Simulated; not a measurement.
# B on Nb(110): change of the work function, part 2 of 5

Aim: the work function of Nb(110) at several coverages of B (longbridge site), and the dipole that each adsorbate carries.

Plane-wave DFT, PBE, built-in PAW (the session's first sound run).

So far, work function, upper face (eV): step 2 (the clean slab) 4.49.

### 3. Adsorbate added, k-mesh 6×6×1, coverage 0.25 ML

System of this step: Nb16B (B/Nb(110)). The cell holds 17 atoms: 16 Nb and 1 B. Its edges and angles: a = 5.716 Å, b = 5.716 Å, c = 26.784 Å, α = 90.0°, β = 90.0°, γ = 70.5°. Vacuum lies along c.

The clean slab as it ended is repeated in the plane and the adsorbate is set on one face; the cell's size fixes the coverage, and the k-mesh shrinks with it to keep the sampling density about even. Adsorbate and upper layers relax, since the dipole depends on the height.

input.yaml

```yaml
crystal:
  lattice:
    - [4.6669047558, -3.3, 0.0]
    - [4.6669047558, 3.3, 0.0]
    - [0.0, 0.0, 26.784477189]
  atoms:
    - { symbol: Nb, position: [0.0, 0.0, 0.3360155189] }
    - { symbol: Nb, position: [0.25, 0.25, 0.4231350979] }
    - { symbol: Nb, position: [0.0, 0.0, 0.5113508672] }
    - { symbol: Nb, position: [0.25, 0.25, 0.594860157] }
    - { symbol: Nb, position: [0.0, 0.5, 0.3360155189] }
    - { symbol: Nb, position: [0.25, 0.75, 0.4231350979] }
    - { symbol: Nb, position: [0.0, 0.5, 0.5113508672] }
    - { symbol: Nb, position: [0.25, 0.75, 0.594860157] }
    - { symbol: Nb, position: [0.5, 0.0, 0.3360155189] }
    - { symbol: Nb, position: [0.75, 0.25, 0.4231350979] }
    - { symbol: Nb, position: [0.5, 0.0, 0.5113508672] }
    - { symbol: Nb, position: [0.75, 0.25, 0.594860157] }
    - { symbol: Nb, position: [0.5, 0.5, 0.3360155189] }
    - { symbol: Nb, position: [0.75, 0.75, 0.4231350979] }
    - { symbol: Nb, position: [0.5, 0.5, 0.5113508672] }
    - { symbol: Nb, position: [0.75, 0.75, 0.594860157] }
    - { symbol: B, position: [0.0, 0.0, 0.6639844811] }
kpoints:
  mp_grid: { grid: [6, 6, 1] }
hamiltonian:
  xc: pbe
scf:
  occupations: { method: fermi_dirac, width: 0.1 }
  convergence: { dr2_threshold: 1.0e-08 }
efield:
  axis: 3
  dipole_correction: true
  ramp_position: 0.97
  ramp_width: 0.06
relax:
  f_tol: 0.02
  max_steps: 60
  constraints: [{ sites: [0, 1, 4, 5, 8, 9, 12, 13] }]
output:
  bader: true
  dos: { projected: true, e_range: [-8, 4] }
  write_potential: true
  write_density: true
  volumetric_format: npy
  elf: true
```

Launch:

```bash
$ dft run input.yaml --threads 4 --pin off --max-ram 6144MiB --backend cpu --events-out ev --progress --plain --runs-dir out
```

Numbers of over 12 decimals in the logs are rounded to 6 here.

Output:

```text
[...]
Crystal: 17 atoms, lattice volume = 825.004 Å³
Basis set: ecut = 420 eV, 16137 PW (Γ), exchange–correlation on 80×80×360 points (8 copies of the dense FFT grid, shifted against one another)
Bands: 127, of which v1, the nominal top of the filled ones, is band 106 counted from 1 (105 counted from 0)
Symmetry: 4 space group operations
[...]
k-points: 13 of 36
[...]
SCF iter   1: F=—  HF=-72983.123370 eV  |F-HF|=—  |Δ(HF+E_count)|=         —  Δρ=8.95e-3  dr2=1.34e1  ethr=1.77e-3  p=-0.097 e·Å  D=-2.12e-2 V/Å  ΔV_dip=0.57 eV  dr2_dipole=9.75e-1  V_vac-E_F(+/−)=5.49/4.92 eV  ⟨swp⟩=8.9  Hψ=7857  notcnv=0
[...]
SCF iter  10: F=-72982.762501 eV  HF=-72982.762501 eV  |F-HF|=4.89e-9  |Δ(HF+E_count)|=   1.03e-8  Δρ=2.36e-7  dr2=7.54e-10  ethr=4.74e-12  p=-0.123 e·Å  D=-2.69e-2 V/Å  ΔV_dip=0.72 eV  dr2_dipole=1.94e-11  V_vac-E_F(+/−)=5.24/4.52 eV  ⟨swp⟩=9.0  Hψ=10211  notcnv=0
SCF 1 converged in 10 iterations: F = -72982.762501 eV  dr2 = 7.54e-10
[...]
relax step   1: F+E_penalty+E_count = -72982.76250093 eV  Δ(F+E_penalty+E_count) = +0.000e0 eV  max|allowed force component| = 2.982e0 eV/Å  Δτ_max = 0.0000 Å  (10 SCF iters, accepted)
[...]
SCF iter  10: F=-72983.531424 eV  HF=-72983.531424 eV  |F-HF|=6.21e-9  |Δ(HF+E_count)|=   6.42e-8  Δρ=4.44e-7  dr2=5.21e-9  ethr=4.74e-12  p=-0.113 e·Å  D=-2.48e-2 V/Å  ΔV_dip=0.66 eV  dr2_dipole=2.27e-10  V_vac-E_F(+/−)=5.19/4.53 eV  ⟨swp⟩=8.9  Hψ=12551  notcnv=0
SCF 2 converged in 10 iterations: F = -72983.531424 eV  dr2 = 5.21e-9
relax step   2: F+E_penalty+E_count = -72983.53142351 eV  Δ(F+E_penalty+E_count) = -7.689e-1 eV  max|allowed force component| = 2.216e0 eV/Å  Δτ_max = 0.1949 Å  (10 SCF iters, accepted)
[...]
SCF iter   1: F=—  HF=-72984.126169 eV  |F-HF|=—  |Δ(HF+E_count)|=         —  Δρ=5.71e-3  dr2=1.70e0  ethr=7.03e-4  p=-0.113 e·Å  D=-2.48e-2 V/Å  ΔV_dip=0.66 eV  dr2_dipole=3.39e-1  V_vac-E_F(+/−)=5.20/4.53 eV  ⟨swp⟩=1.5  Hψ=5145  notcnv=0
[...]
eigensolver tolerance schedule calibrated: the retry pair's looser diagonalisation under-reported the residual by θ = 0.13 (0.20/decade); ethr = c·dr2/N_el runs at the constant in force after the calibration composes with the one it found (an armed cap, an earlier calibration), c = 2.6e-2
[...]
SCF iter   2: F=—  HF=-72984.045692 eV  |F-HF|=—  |Δ(HF+E_count)|=   8.05e-2  Δρ=3.22e-3  dr2=1.92e-1  ethr=2.11e-4  p=-0.100 e·Å  D=-2.20e-2 V/Å  ΔV_dip=0.59 eV  dr2_dipole=8.36e-3  V_vac-E_F(+/−)=5.12/4.53 eV  ⟨swp⟩=3.3  Hψ=3738  notcnv=0
[...]
SCF iter   9: F=-72984.015432 eV  HF=-72984.015432 eV  |F-HF|=3.74e-8  |Δ(HF+E_count)|=   1.81e-7  Δρ=8.08e-7  dr2=7.61e-9  ethr=1.24e-12  p=-0.094 e·Å  D=-2.05e-2 V/Å  ΔV_dip=0.55 eV  dr2_dipole=2.69e-10  V_vac-E_F(+/−)=5.08/4.53 eV  ⟨swp⟩=11.7  Hψ=12672  notcnv=0
SCF 3 converged in 9 iterations: F = -72984.015432 eV  dr2 = 7.61e-9
relax step   3: F+E_penalty+E_count = -72984.01543170 eV  Δ(F+E_penalty+E_count) = -4.840e-1 eV  max|allowed force component| = 1.095e0 eV/Å  Δτ_max = 0.1949 Å  (9 SCF iters, accepted)
[...]
relax step   4: F+E_penalty+E_count = -72984.24990863 eV  Δ(F+E_penalty+E_count) = -2.345e-1 eV  max|allowed force component| = 3.597e-1 eV/Å  Δτ_max = 0.1948 Å  (9 SCF iters, accepted)
[...]
relax step   5: F+E_penalty+E_count = -72984.26431067 eV  Δ(F+E_penalty+E_count) = -1.440e-2 eV  max|allowed force component| = 1.582e-1 eV/Å  Δτ_max = 0.1203 Å  (9 SCF iters, accepted)
[...]
relax step   6: F+E_penalty+E_count = -72984.26336447 eV  Δ(F+E_penalty+E_count) = +9.462e-4 eV  max|allowed force component| = 2.076e-1 eV/Å  Δτ_max = 0.0359 Å  (9 SCF iters, rejected (line search))
SCF iter   1: F=—  HF=-72984.271465 eV  |F-HF|=—  |Δ(HF+E_count)|=         —  Δρ=9.83e-4  dr2=5.89e-2  ethr=2.96e-4  p=-0.073 e·Å  D=-1.61e-2 V/Å  ΔV_dip=0.43 eV  dr2_dipole=1.33e-2  V_vac-E_F(+/−)=4.96/4.53 eV  ⟨swp⟩=2.0  Hψ=2733  notcnv=0
[...]
SCF iter   8: F=-72984.268681 eV  HF=-72984.268681 eV  |F-HF|=6.50e-9  |Δ(HF+E_count)|=   5.26e-8  Δρ=3.33e-7  dr2=1.87e-9  ethr=4.74e-12  p=-0.073 e·Å  D=-1.60e-2 V/Å  ΔV_dip=0.43 eV  dr2_dipole=3.43e-11  V_vac-E_F(+/−)=4.96/4.54 eV  ⟨swp⟩=10.8  Hψ=11970  notcnv=0
SCF 7 converged in 8 iterations: F = -72984.268681 eV  dr2 = 1.87e-9
[...]
relax step   7: F+E_penalty+E_count = -72984.26868058 eV  Δ(F+E_penalty+E_count) = -4.370e-3 eV  max|allowed force component| = 1.518e-2 eV/Å  Δτ_max = 0.0173 Å  (8 SCF iters, accepted)
NSCF: frozen V_eff on 13 k-points
[...]
SCF converged after 8 iterations
Free energy (F): -72984.268681 eV
[...]
Internal energy: -72983.573660 eV  (E = F + TS)
E sigma→0 (E₀):  -72983.921170 eV
Entropy (-TS):   -0.695021 eV (-40.884 meV/atom)
Fermi energy:    3.379998 eV
Dipole field:    D = -0.015973 V/Å  (p = -0.072826 e·Å, saw-weighted, corrected)
Work function:   Φ+ = 4.9639 eV   Φ− = 4.5360 eV
[...]
--- Forces (eV/Å), atoms counted from 1 ---
  atom   1  Nb    -0.00000000     0.00000000     0.31354105
  atom   2  Nb    -0.02920145    -0.00000000    -0.28221709
  atom   3  Nb    -0.00000000     0.00000000     0.00078041
  atom   4  Nb     0.00394048     0.00000000     0.01517879
  atom   5  Nb    -0.00000000    -0.00000000     0.30034801
  atom   6  Nb     0.00000000     0.10682678    -0.36127787
  atom   7  Nb     0.00000000     0.00000000     0.00872533
  atom   8  Nb     0.00000000    -0.00338786     0.01137548
  atom   9  Nb    -0.00000000     0.00000000     0.30034801
  atom  10  Nb     0.00000000    -0.10682678    -0.36127787
  atom  11  Nb    -0.00000000    -0.00000000     0.00872533
  atom  12  Nb    -0.00000000     0.00338786     0.01137548
  atom  13  Nb    -0.00000000     0.00000000     0.29739919
  atom  14  Nb     0.02920145     0.00000000    -0.28221709
  atom  15  Nb    -0.00000000     0.00000000     0.00011905
  atom  16  Nb    -0.00394048    -0.00000000     0.01517879
  atom  17  B     -0.00000000    -0.00000000     0.00390646
  max |Σ_I F_I| component: 1.14e-5 eV/Å
--- Band table (eV; the first three rows and the last of 13) ---
  k-point 0: bands = [... 102 lower, 3.5467, 3.5607, 3.7231, 3.9386, 4.0474, 4.1828, 4.3037, 4.7835, ... 17 higher]
  k-point 1: bands = [... 102 lower, 3.3916, 3.5288, 3.5690, 3.7029, 3.8568, 4.0041, 4.1906, 4.4223, ... 17 higher]
  k-point 2: bands = [... 102 lower, 3.0984, 3.1233, 3.1785, 3.4251, 3.4919, 3.6175, 3.6957, 3.7291, ... 17 higher]
  k-point 12: bands = [... 102 lower, 3.1119, 3.1455, 3.3048, 3.5101, 3.5250, 3.5344, 3.5435, 3.6009, ... 17 higher]
--- Relaxed structure (7 steps of the walk, 6 accepted, 0 SCFs on fresh bases) ---
  F+E_penalty+E_count = -72984.26868058 eV   max|allowed force component| = 1.518e-2 eV/Å
  atoms:
    - { symbol: Nb, position: [0.0, 0.0, 0.3360155189] }
    - { symbol: Nb, position: [0.250000, 0.250000, 0.423135] }
    - { symbol: Nb, position: [2.448933448185366e-19, 2.4489334481853643e-19, 0.509814] }
    - { symbol: Nb, position: [0.234942, 0.234942, 0.600568] }
    - { symbol: Nb, position: [-2.7755575615628914e-17, 0.5, 0.3360155189] }
    - { symbol: Nb, position: [0.250000, 0.750000, 0.423135] }
    - { symbol: Nb, position: [-2.7755575615628914e-17, 0.5, 0.511198] }
    - { symbol: Nb, position: [0.274882, 0.725118, 0.595740] }
    - { symbol: Nb, position: [0.5, -2.7755575615628914e-17, 0.3360155189] }
    - { symbol: Nb, position: [0.750000, 0.250000, 0.423135] }
    - { symbol: Nb, position: [0.5, -2.7755575615628914e-17, 0.511198] }
    - { symbol: Nb, position: [0.725118, 0.274882, 0.595740] }
    - { symbol: Nb, position: [0.500000, 0.500000, 0.3360155189] }
    - { symbol: Nb, position: [0.750000, 0.750000, 0.423135] }
    - { symbol: Nb, position: [0.500000, 0.500000, 0.508712] }
    - { symbol: Nb, position: [0.765058, 0.765058, 0.600568] }
    - { symbol: B, position: [4.172685945470392e-18, 4.172685945470383e-18, 0.637790] }
--- Bader charges: 17 sites ---
  site symbol  charge [e]  shift [e]
     0     Nb     -0.0838     0.0000
     1     Nb      0.0901     0.0000
     2     Nb      0.1189     0.0000
     3     Nb      0.2308     0.0002
     4     Nb     -0.0862     0.0000
     5     Nb      0.0765     0.0000
     6     Nb      0.0837     0.0000
     7     Nb      0.1169     0.0010
     8     Nb     -0.0862     0.0000
     9     Nb      0.0765     0.0000
    10     Nb      0.0837     0.0000
    11     Nb      0.1169     0.0010
    12     Nb     -0.0814     0.0000
    13     Nb      0.0901     0.0000
    14     Nb     -0.0096     0.0000
    15     Nb      0.2308     0.0002
    16      B     -0.9677     0.0024
  estimated error of the sums over rays = 8.3e-4 e
```

The job ended after 6.9 min (4 threads of AMD EPYC 7R43, shared host; peak memory 2.9 GiB).

Step by step:

```
step  energy less that of the first step (eV)  largest force component (eV/Å)
   1                                   0.0000                          2.9817
   2                                  -0.7689                          2.2164
   3                                  -1.2529                          1.0954
   4                                  -1.4874                          0.3597
   5                                  -1.5018                          0.1582
   6                                  -1.5009                          0.2076
   7                                  -1.5062                          0.0152
```

Relaxation step 6 was tried and not accepted.

The run keeps the 4 symmetry operations that it works with, so distortions that break them were not tested.

The atoms that moved most (Å):

```csv
atom,dx,dy,dz,length
B17,0.000,0.000,-0.702,0.702
Nb4,-0.141,0.000,0.153,0.208
Nb16,0.141,0.000,0.153,0.208
Nb12,0.000,0.164,0.024,0.166
Nb8,0.000,-0.164,0.024,0.166
Nb15,0.000,0.000,-0.071,0.071
Nb3,0.000,0.000,-0.041,0.041
```

Final coordinates:

```cif
data_structure
_symmetry_space_group_name_H-M 'P 1'
_symmetry_Int_Tables_number 1
_cell_length_a 5.7158
_cell_length_b 5.7158
_cell_length_c 26.7845
_cell_angle_alpha 90.000
_cell_angle_beta 90.000
_cell_angle_gamma 70.529
_cell_volume 825.00
loop_
_atom_site_label
_atom_site_type_symbol
_atom_site_fract_x
_atom_site_fract_y
_atom_site_fract_z
_atom_site_occupancy
Nb1 Nb 0.00000 0.00000 0.33602 1
Nb2 Nb 0.25000 0.25000 0.42314 1
Nb3 Nb 0.00000 0.00000 0.50981 1
Nb4 Nb 0.23494 0.23494 0.60057 1
Nb5 Nb 0.00000 0.50000 0.33602 1
Nb6 Nb 0.25000 0.75000 0.42314 1
Nb7 Nb 0.00000 0.50000 0.51120 1
Nb8 Nb 0.27488 0.72512 0.59574 1
Nb9 Nb 0.50000 0.00000 0.33602 1
Nb10 Nb 0.75000 0.25000 0.42314 1
Nb11 Nb 0.50000 0.00000 0.51120 1
Nb12 Nb 0.72512 0.27488 0.59574 1
Nb13 Nb 0.50000 0.50000 0.33602 1
Nb14 Nb 0.75000 0.75000 0.42314 1
Nb15 Nb 0.50000 0.50000 0.50871 1
Nb16 Nb 0.76506 0.76506 0.60057 1
B17 B 0.00000 0.00000 0.63779 1
```

This step gave:

| Quantity | Value |
| --- | --- |
| energy at zero smearing | -72983.9212 eV |
| work function, upper face | 4.964 eV |
| work function, lower face | 4.536 eV |
| dipole along the normal | -0.07283 e·Å |
| step between the vacuum levels | 0.4278 eV |

Running mean over 2.333 Å of the planar mean; the ramp of the sawtooth is left out. Table of electron's electrostatic potential energy less the Fermi level by z:

```csv
z (Å),electron's electrostatic potential energy less the Fermi level (eV)
4,4.53
5,4.52
6,4.34
7,2.80
8,-5.88
9,-11.1
10,-11.0
11,-10.9
12,-11.0
13,-10.9
14,-10.9
15,-10.8
16,-11.5
17,-6.87
18,2.28
19,4.69
20,4.94
21,4.96
22,4.96
23,4.96
```

The density of states has structure finer than the step of the table below, so its rows give means over 0.25 eV, whole bins alone (the curve runs from -8 to 1.47 eV). Peaks (eV: height): -1.710: 31.2, -1.470: 53.8, -1.380: 44.2, -1.260: 28.5, -1.140: 31.1, -0.930: 35.3, -0.330: 39.5.

Density of states against energy, zero at the Fermi level; means over each step:

```csv
energy (eV),density of states (states/eV a cell)
-7.00,0
-6.75,0.823
-6.50,2.36
-6.25,4.15
-6.00,0
-5.75,0
-5.50,0.0121
-5.25,0.878
-5.00,1.03
-4.75,1.18
-4.50,1.30
-4.25,2.54
-4.00,2.80
-3.75,4.48
-3.50,10.8
-3.25,16.5
-3.00,18.4
-2.75,22.1
-2.50,22.8
-2.25,18.0
-2.00,14.9
-1.75,16.1
-1.50,35.5
-1.25,24.6
-1.00,24.4
-0.75,20.4
-0.50,26.5
-0.25,27.0
0.00,21.3
0.25,18.6
0.50,14.1
0.75,12.8
1.00,12.1
1.25,12.6
```

Projected DOS per atom over height of the atomic layer and energy from the Fermi level. Layers: Nb4 Nb4 Nb4 Nb4 B from below.

Ten even steps from '0' (0.00 states/eV) to '9' (2.28 states/eV), each cell a mean:
```
42231
42232
52243
64461
95662
65562
88772
44544
43443
66553
36532
23321
00100
00000
00000
00000
00000
00003
00015
00000
00000
00000
```
Columns: height of the atomic layer (Å) from 9 to 17.1 (not evenly spaced); rows upwards: energy from the Fermi level (eV) from -7.96 to 1.45.

Electrostatic potential energy in the ca plane at fractional y = 0.000, with atoms of Nb and B within 0.2 Å of it. With pseudopotentials it is smooth inside the atoms' cores, unlike the true potential.

Values in eV, 8 rows by 16 columns, each cell a mean:
```
-51 -21   4   4 -17 -52  -5   4 -22  -6   8   8   8   8   8   8
 -5   1   3   3   2  -5   4   2   3   7   8   8   8   8   8   8
-13  -2   3   3   0 -14   2   1   4   7   8   8   8   8   8   8
-60 -27   4   4 -21 -63  -9   4   5   7   8   8   8   8   8   8
-51 -21   4   4 -15 -53  -6   3   5   7   8   8   8   8   8   8
 -4   2   3   3   3  -5   4   1   3   7   8   8   8   8   8   8
-14  -2   3   3  -1 -14   2   3   1   5   8   8   8   8   8   8
-60 -27   4   4 -23 -62  -7   4 -34 -12   8   8   8   8   8   8
```
Columns run along c (16.0 Å, from fractional 0.32 to 0.92 of the cell; values clipped at the 3rd and 97th percentile), rows up along a (5.7 Å). Atoms in or near the plane, at fractional coordinates: Nb at (0.34, 0.00), Nb at (0.51, 0.00), Nb at (0.34, 0.50), Nb at (0.51, 0.50), B at (0.64, 0.00).

ELF in the ca plane at fractional y = 0.000, with atoms of Nb and B within 0.2 Å of it. It is the smooth field of the valence electrons, not physical close to the nuclei.

Ten even steps from '0' (0.00) to '9' (0.82), each cell a mean:
```
96784354445258678324577325774210000000000000
68852453345336884234458999874200000000000000
34333543335533332354346899863100000000000000
33345543335653333554334567642100000000000000
34433543335533332354323344321000000000000000
68852453345336885244322333210000000000000000
96784454444258678335433443210000000000000000
94584355444268459435544444210000000000000000
88873454344248887235433343210000000000000000
46633443335424653244322333310000000000000000
33334543335643223454333455431000000000000000
33334543335543323554335788753100000000000000
46633443345424653244357999864100000000000000
88873454345248887224468667874200000000000000
94584354455268359324575103774210000000000000
```
Columns run along c (16.0 Å, from fractional 0.32 to 0.92 of the cell), rows up along a (5.7 Å). Atoms in or near the plane, at fractional coordinates: Nb at (0.34, 0.00), Nb at (0.51, 0.00), Nb at (0.34, 0.50), Nb at (0.51, 0.50), B at (0.64, 0.00).

Valence density in the ca plane at fractional y = 0.000, with atoms of Nb and B within 0.2 Å of it. It is the smooth field of the valence electrons, not physical close to the nuclei.

Ten steps, logarithmic in the rise over the least value, from '0' (0.0 e/Å³) to '9' (5.0 e/Å³), each cell a mean:
```
99986433333479998533345555320000000000000000
78864333333357886433345554310000000000000000
45543333433344554333444443210000000000000000
34433333433334443333444332100000000000000000
45543333433344554333443321100000000000000000
78874333333357886433333221000000000000000000
99986433333469998533333221000000000000000000
99996433333479999643333211000000000000000000
89985433333468997533333221000000000000000000
57754333333346775433443321000000000000000000
34443333433334443333444322100000000000000000
34443333433334443333444432110000000000000000
57754333333346765333344544210000000000000000
89985433333468997433345554310000000000000000
99996433333479998533345544320000000000000000
```
Columns run along c (16.0 Å, from fractional 0.32 to 0.92 of the cell), rows up along a (5.7 Å). Atoms in or near the plane, at fractional coordinates: Nb at (0.34, 0.00), Nb at (0.51, 0.00), Nb at (0.34, 0.50), Nb at (0.51, 0.50), B at (0.64, 0.00).

The relaxation took 7 steps and lowered the energy by 1.5 eV; the largest force on the free atoms ends at 0.015 eV/Å.

By hand: a sheet of dipoles makes a step −p/(ε₀A) in the electron's potential. With e/ε₀ = 180.95 V·Å, p = -0.07283 e·Å and A = 30.80 Å², that is −180.95 × (-0.07283) / 30.80 = +0.428 eV, and the two vacuum levels of the run differ by +0.428 eV.

The covered face has 4.96 eV, +0.48 eV against the clean one; the bare back face has moved by +0.00 eV, a measure of how thin the slab is.

[end of part 2 of 5]

[Logs are printed without paths, hosts, clocks, repeated set-up lines and the standing remarks that a program may print on its own settings, such as how far it seeks lower states.]

[Hosts, paths, dates, database ids (printed as entryN), source tags and the programs' standing remarks are cut or masked in the printed files.]

[Maps of the electrostatic potential energy from the program leave out the sawtooth potential of an applied field or a dipole correction, so their vacuum need not be flat; planar profiles and work functions include it.]

[The density of states shown here was stored with 400 of the rows of the run's finer table, so its peaks can read low, often by over a quarter, or be missed, and its means over a window can be off by a tenth or more.]
